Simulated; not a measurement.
## Sensitivity of the G0W0 gap of Al5GaP6 (zincblende [001] superlattice)

Aim: change settings of a G0W0 run on Al5GaP6 (zincblende [001] superlattice) and see what moves.

Main program and level: unnamed code; G0W0 on PBEsol, plane waves, PAW; PAW set soft_1.

### Step 1. Starting point

The cell holds 12 atoms: 1 Ga, 6 P and 5 Al. Cell: a = 3.867 Å, b = 3.867 Å, c = 16.377 Å, α = 90.0°, β = 90.0°, γ = 90.0°. It derives from GaP. Regions: GaP, 2 atoms (1 Ga and 1 P); AlP, 10 atoms (5 Al and 5 P). The structure's axis is c.

The structure was relaxed with PBEsol. The runs that relaxed it are not among those shown.

### Step 2. The base run: 4×4×2 mesh, 1021 empty bands, screening to 150 eV, PAW set soft_1 files

G0W0 replaces the xc potential by the self-energy, built once from these orbitals. Only a window of levels is corrected, while the sums run over the empty bands that the input names. This step takes PAW set soft_1 files.

File input.yaml:

```yaml
crystal:
  lattice:
    - [3.8672889791, 0.0, 0.0]
    - [0.0, 3.8672899661, 0.0]
    - [0.0, 0.0, 16.3767280528]
  atoms:
    - { symbol: Ga, position: [0.0, 0.0, 0.0416550685] }
    - { symbol: P, position: [0.5, 0.0, 0.1246130322] }
    - { symbol: Al, position: [0.5, 0.5, 0.2077686445] }
    - { symbol: P, position: [0.0, 0.5, 0.2911913657] }
    - { symbol: Al, position: [0.0, 0.0, 0.3746771601] }
    - { symbol: P, position: [0.5, 0.0, 0.4581695879] }
    - { symbol: Al, position: [0.5, 0.5, 0.5416552581] }
    - { symbol: P, position: [0.0, 0.5, 0.625140945] }
    - { symbol: Al, position: [0.0, 0.0, 0.7086332974] }
    - { symbol: P, position: [0.5, 0.0, 0.7921190577] }
    - { symbol: Al, position: [0.5, 0.5, 0.875541765] }
    - { symbol: P, position: [0.0, 0.5, 0.9586972305] }
kpoints:
  mp_grid: { grid: [4, 4, 2] }
hamiltonian:
  xc: pbesol
  pseudopotentials: { kind: paw, paw: { folder: soft_1 }, xc_functional: pbe }
scf:
  occupations: { method: fixed }
gw:
  n_empty_bands: 1021
  ecut_chi: 150.0
  qp_bands: [v4, c4]
  qp_kpoints: band_edges
  screening: { model: contour_deformation }
```

Run with:

```bash
$ dft run input.yaml --threads 3 --pin off --max-ram 92160MiB --backend cuda --events-out ev --progress --plain --runs-dir out --devices 1 --max-vram 13GiB
```

Numbers of over 12 decimals in the logs are rounded to 6 here.

The program printed:

```text
Warning: the atoms were moved onto the symmetric positions of the space group found under crystal.symmetry.tolerance 1.0e-5 (fractional; no operation is sought that the atoms, as they stand in a round, miss by more than twice it, and no atom is moved by as much as it), and the run uses the moved positions. Before a round's move an operation carried an atom to 4.34e-6 Å from where it should land, the largest such dist [...]
GPUs: using 1 of 1 available (devices: 1).
Engine: dft, x86_64-unknown-linux-gnu
Pseudopotentials: kind: paw
Pseudopotential: Ga, paw, valence charge 13, recommended cutoff 420 eV (normal), soft_1/Ga.paw
Pseudopotential: P, paw, valence charge 5, recommended cutoff 420 eV (normal), soft_1/P.paw
Pseudopotential: Al, paw, valence charge 3, recommended cutoff 420 eV (normal), soft_1/Al.paw
Functional definition: PBEsol
  exchange = pbesol_x
  correlation = pbesol_c
device memory: the entry about to start is reckoned to put 2.7 GiB on a device that reports 43.1 GiB free (of which the cap on the GPU budget leaves the run 13.0 GiB)
GPU FFT provider: cuFFT
GPU libraries: cuBLAS 13.8.2, cuFFT 12.4.0, cuSOLVER 12.3.4
Crystal: 12 atoms, lattice volume = 244.929 Å³
Basis set: ecut = 420 eV, 4831 PW (Γ)
Bands: 41, of which v1, the nominal top of the filled ones, is band 29 counted from 1 (28 counted from 0)
Symmetry: 8 space group operations
Space group: P-4m2 (ITA 115), of the structure as read, at distance tolerance 6.3e-5 Å
k-points: 12 of 32
Non-local potential: Ga, projectors of the file, l = 0: 2, l = 1: 2, l = 2: 3, l = 3: 1
Non-local potential: P, projectors of the file, l = 0: 2, l = 1: 2, l = 2: 1
Non-local potential: Al, projectors of the file, l = 0: 2, l = 1: 2, l = 2: 1
PAW form: soft (Blöchl's): semilocal exchange-correlation on the pseudo side does not see the compensation charge
PAW frozen core: Ga, regenerated for the run's functional, and the local potential with it (the file was generated under x = pbe(κ = 0.804, μ = 0.219515), c = pbe(β = 0.066725))
PAW frozen core: P, regenerated for the run's functional, and the local potential with it (the file was generated under x = pbe(κ = 0.804, μ = 0.219515), c = pbe(β = 0.066725))
PAW frozen core: Al, regenerated for the run's functional, and the local potential with it (the file was generated under x = pbe(κ = 0.804, μ = 0.219515), c = pbe(β = 0.066725))
PAW one-centre angular grid: Ga, 590 points (default); XC on 64 Gauss nodes
PAW one-centre angular grid: P, 110 points (default); XC on 64 Gauss nodes
PAW one-centre angular grid: Al, 110 points (default); XC on 64 Gauss nodes
Initial density: superposition of atomic densities (chi_scale 0.1, normalization cell, long waves kept (reshape's long-wave potential 0.14 eV rms))
[...]
E_vxc        = -570.071792  (∫ρ·V_xc dr)
  E_paw        = -7496.389603  (= ΣΔE_a)
  E_vpaw       = -472.164491  (= ΣTr[D̂ρ^β])
  E_aug_tail   = -0.000225  (compensation charges beyond the density's cutoff)
  E_ewald      = -1782.842579
  E_core_change = 1.235251  (= ΣΔE_core)
  E_smearing   = -0.000000  (= −TS)
  E_closure    = -0.000000  (closes the sum)
  Σ components = -10812.515150   (vs F -10812.515150, Δ=0.00e0)
--- Band table (eV; the first three rows and the last of 12) ---
  k-point 0: bands = [... 25 lower, 4.5373, 5.2835, 5.2944, 5.2944, 6.7213, 7.1691, 7.4023, 7.5076, ... 8 higher]
  k-point 1: bands = [... 25 lower, 4.9573, 4.9573, 5.1158, 5.1158, 6.7899, 6.9752, 7.5400, 7.7377, ... 8 higher]
  k-point 2: bands = [... 25 lower, 4.6339, 4.7158, 4.7545, 5.1272, 7.5283, 7.9709, 8.1572, 8.3049, ... 8 higher]
  k-point 11: bands = [... 25 lower, 2.8282, 2.8285, 2.8700, 2.8700, 7.1666, 7.1666, 7.3596, 7.3596, ... 8 higher]
--- G₀W₀: contour deformation, 7 samples at zero and on the imaginary axis and 1 off it, 32 q-points, 1021 empty bands' worth ---
  eigenvalues of the whole cell's RPA ε∞ on this k-mesh (on a slab, of 1 + 4πα/V) = 8.2678, 10.0870, 10.0870; static W/v taken at q = 0 is 0.094420
  bands read: the sum over 1050 bands ends inside a degenerate multiplet in 1 slot, whose members it reads at an even weight; the widest, k=0: bands 1050 to 1051 (counted from 1) at 1/2 each
  gw.qp_kpoints: band_edges: 7 of 12 stored k-points solved, in 1 pass; an edge of the gap read off the rows below is read off those points alone
    valence top: of the k-points left out ik 4 came nearest to being solved in a further pass, in band 29 (counted from 1, as in the quasiparticle table): it holds the edge there only if its correction is more favourable than any solved in that band by at least 0.820 eV; those differ by 0.070 eV
    conduction bottom: of the k-points left out ik 9 came nearest to being solved in a further pass, in band 30 (counted from 1, as in the quasiparticle table): it holds the edge there only if its correction is more favourable than any solved in that band by at least 0.960 eV; those differ by 0.148 eV
    ik  band        ε_KS         Σx   Σc(E_QP)       V_xc       Z   E_QP_lin       E_QP  E_QP is
     0    26      4.5373   -15.7860     1.5903   -13.5115  0.7550     3.8471     3.8530  root
     0    27      5.2835   -15.7955     1.1365   -14.0115  0.7627     4.6320     4.6361  root
     0    28      5.2944   -16.1146     1.3196   -14.1233  0.7606     4.6179     4.6227  root
     0    29      5.2944   -16.1146     1.3196   -14.1233  0.7606     4.6179     4.6227  root
     0    30      6.7213    -5.4581    -3.7981    -9.4180  0.7881     6.8832     6.8829  root
     0    31      7.1691    -6.2893    -3.9191   -10.4315  0.7841     7.3927     7.3922  root
     0    32      7.4023    -6.1864    -3.9236   -10.3091  0.7850     7.6018     7.6014  root
     0    33      7.5076    -6.3397    -3.9669   -10.5614  0.7832     7.7631     7.7624  root
[...]
11    30      7.1666    -5.7234    -3.7650    -9.6358  0.7859     7.3142     7.3139  root
    11    31      7.1666    -5.7234    -3.7650    -9.6358  0.7859     7.3142     7.3139  root
    11    32      7.3596    -6.0815    -3.7890   -10.0071  0.7864     7.4964     7.4961  root
    11    33      7.3596    -6.0815    -3.7890   -10.0071  0.7864     7.4964     7.4961  root
[key lines of the parts left out:]
SCF converged after 9 iterations
Free energy (F): -10812.515150 eV
Fermi energy:    5.294441 eV
```

It took 54 s on 1 × NVIDIA H100 80GB HBM3 (shared by 6 runs) with 3 threads of AMD EPYC 7R13 (Zen 3), shared host; peak memory 4.2 GiB.

Reading the cycles: dr2 is the Hartree energy of the density residual (eV), the measure of convergence; HF is the Harris–Foulkes estimate of the energy, which meets the free energy F at convergence.

Numbers from this step:

| Item | Value |
| --- | --- |
| bands summed | 1050 |
| RPA ε∞ on this mesh (eigenvalues) | 8.268, 10.09, 10.09 |
| plane waves in the screening matrix | 1021 |
| q-points in the mesh | 32 |
| G0W0 gap on the mesh | 2.233 eV |
| k of the valence top | 0, 0, 0 |
| k of the conduction bottom | -0.5, -0.5, 0 |
| starting gap on the mesh | 1.427 eV |
| Z at the valence top | 0.7627 |
| Z at the conduction bottom | 0.7906 |
| least direct G0W0 gap on the computed points | 2.247 eV |

The gap on the mesh goes from 1.43 eV to 2.23 eV, a correction of +0.81 eV. Between the two edge states, bare exchange in place of the xc potential would open the gap by 5.60 eV, and correlation takes back 4.81 eV.

### Step 3. Variant: wavefunction cutoff

input.yaml, as its differences from that of step 2:

```diff
@@ -26,4 +26,4 @@
 gw:
-  n_empty_bands: 1021
-  ecut_chi: 150.0
+  n_empty_bands: 556
+  ecut_chi: 100
   qp_bands: [v4, c4]
@@ -31 +31,3 @@
   screening: { model: contour_deformation }
+basis:
+  ecutwfc: 600
```

The program printed:

```text
[...]
GPUs: using 1 of 1 available (devices: 1).
[...]
GPU FFT provider: cuFFT
GPU libraries: cuBLAS 13.8.2, cuFFT 12.4.0, cuSOLVER 12.3.4
Crystal: 12 atoms, lattice volume = 244.929 Å³
Basis set: ecut = 600 eV, 8161 PW (Γ)
Bands: 41, of which v1, the nominal top of the filled ones, is band 29 counted from 1 (28 counted from 0)
Symmetry: 8 space group operations
[...]
k-points: 12 of 32
[...]
GPU buffer pool allocated for 138240 grid points (all kernels)
[...]
SCF iter   1: F=—  HF=-10814.282630 eV  |F-HF|=—  |Δ(HF+E_count)|=         —  Δρ=4.50e-2  dr2=5.62e0  ethr=3.10e-3  ⟨swp⟩=6.2  Hψ=2103  notcnv=0  defer=108
[...]
SCF iter   9: F=-10812.519253 eV  HF=-10812.519253 eV  |F-HF|=6.71e-10  |Δ(HF+E_count)|=   2.05e-7  Δρ=2.52e-6  dr2=1.75e-8  ethr=1.72e-10  ⟨swp⟩=16.4  Hψ=2918  notcnv=0
SCF 1 converged in 9 iterations: F = -10812.519253 eV  dr2 = 1.75e-8
[...]
NSCF: frozen V_eff on 12 k-points
[...]
G₀W₀ screening: q 1/12
[... further progress lines ...]
SCF converged after 9 iterations
Free energy (F): -10812.519253 eV
[...]
Internal energy: -10812.519253 eV  (E = F + TS)
E sigma→0 (E₀):  -10812.519253 eV
Fermi energy:    5.294257 eV
[...]
--- Band table (eV; the first three rows and the last of 12) ---
  k-point 0: bands = [... 25 lower, 4.5371, 5.2833, 5.2943, 5.2943, 6.7211, 7.1691, 7.4021, 7.5075, ... 8 higher]
  k-point 1: bands = [... 25 lower, 4.9571, 4.9571, 5.1156, 5.1156, 6.7898, 6.9750, 7.5399, 7.7376, ... 8 higher]
  k-point 2: bands = [... 25 lower, 4.6337, 4.7157, 4.7544, 5.1271, 7.5282, 7.9709, 8.1571, 8.3047, ... 8 higher]
  k-point 11: bands = [... 25 lower, 2.8281, 2.8283, 2.8699, 2.8699, 7.1664, 7.1664, 7.3594, 7.3594, ... 8 higher]
[...]
0    26      4.5371   -15.7858     1.7187   -13.5113  0.7558     3.9775     3.9813  root
     0    27      5.2833   -15.7955     1.2824   -14.0115  0.7636     4.7793     4.7818  root
     0    28      5.2943   -16.1145     1.4648   -14.1231  0.7616     4.7648     4.7677  root
     0    29      5.2943   -16.1145     1.4648   -14.1231  0.7616     4.7648     4.7677  root
     0    30      6.7211    -5.4581    -3.7395    -9.4180  0.7884     6.9420     6.9415  root
     0    31      7.1691    -6.2889    -3.8419   -10.4311  0.7844     7.4703     7.4694  root
     0    32      7.4021    -6.1860    -3.8555   -10.3088  0.7853     7.6701     7.6694  root
     0    33      7.5075    -6.3396    -3.8932   -10.5614  0.7836     7.8373     7.8361  root
[...]
11    30      7.1664    -5.7235    -3.6968    -9.6359  0.7863     7.3825     7.3821  root
    11    31      7.1664    -5.7235    -3.6968    -9.6359  0.7863     7.3825     7.3821  root
    11    32      7.3594    -6.0813    -3.7203   -10.0069  0.7868     7.5651     7.5647  root
    11    33      7.3594    -6.0813    -3.7203   -10.0069  0.7868     7.5651     7.5647  root
```

Wall time 54 s (1 × NVIDIA H100 80GB HBM3 (shared by 6 runs) with 3 threads); peak memory 2.7 GiB.

The G0W0 gap on the mesh is 2.147 eV.

Against the base:

```
              setting   base  variant
          empty bands   1021      556
screening cutoff (eV)  150.0      100
         typed cutoff      -      600
```

```
                                    quantity  variant   base
                    starting gap on the mesh    1.427  1.427
                        G0W0 gap on the mesh    2.147  2.233
least direct G0W0 gap on the computed points    2.160  2.247
                        Z at the valence top    0.764  0.763
                  Z at the conduction bottom    0.791  0.791
```

### Step 4. What came out

```yaml
base: 2.23 eV, 54 s
wavefunction_cutoff: 2.15 eV, 54 s
```

**Reading.** Wavefunction cutoff: the gap moves by −0.09 eV (the plane-wave cutoff goes from 420 to 600 eV). The variant differs from the base in empty bands, screening cutoff and typed cutoff together, so the change can't be laid to one of them. All runs here use a coarse mesh and modest cutoffs; they test settings and are not final values. The 4×4×2 mesh is coarse for this cell (its supercell is 15 Å along the shortest edge). The RPA ε∞ on it, from the PBEsol start, is 8.27 and 10.09; such meshes misread the long-range screening, most where the gap is narrow. The many-body steps are scalar-relativistic: spin-orbit coupling is not in them.

[Paths, hosts, dates, memory and timing lines, banners, echoed tables and standing remarks are left out of the program output.]

[Logs are printed without paths, hosts, clocks, repeated set-up lines and the standing remarks that a program may print on its own settings, such as how far it seeks lower states.]

[Runs of the session that timed out or met a known fault of the program may be left out.]

[Cells called generated may have been cut or substituted from an entry of the Crystallography Open Database or the Materials Project.]

[Hosts, paths, dates, database ids (printed as entryN), source tags and the programs' standing remarks are cut or masked in the printed files.]
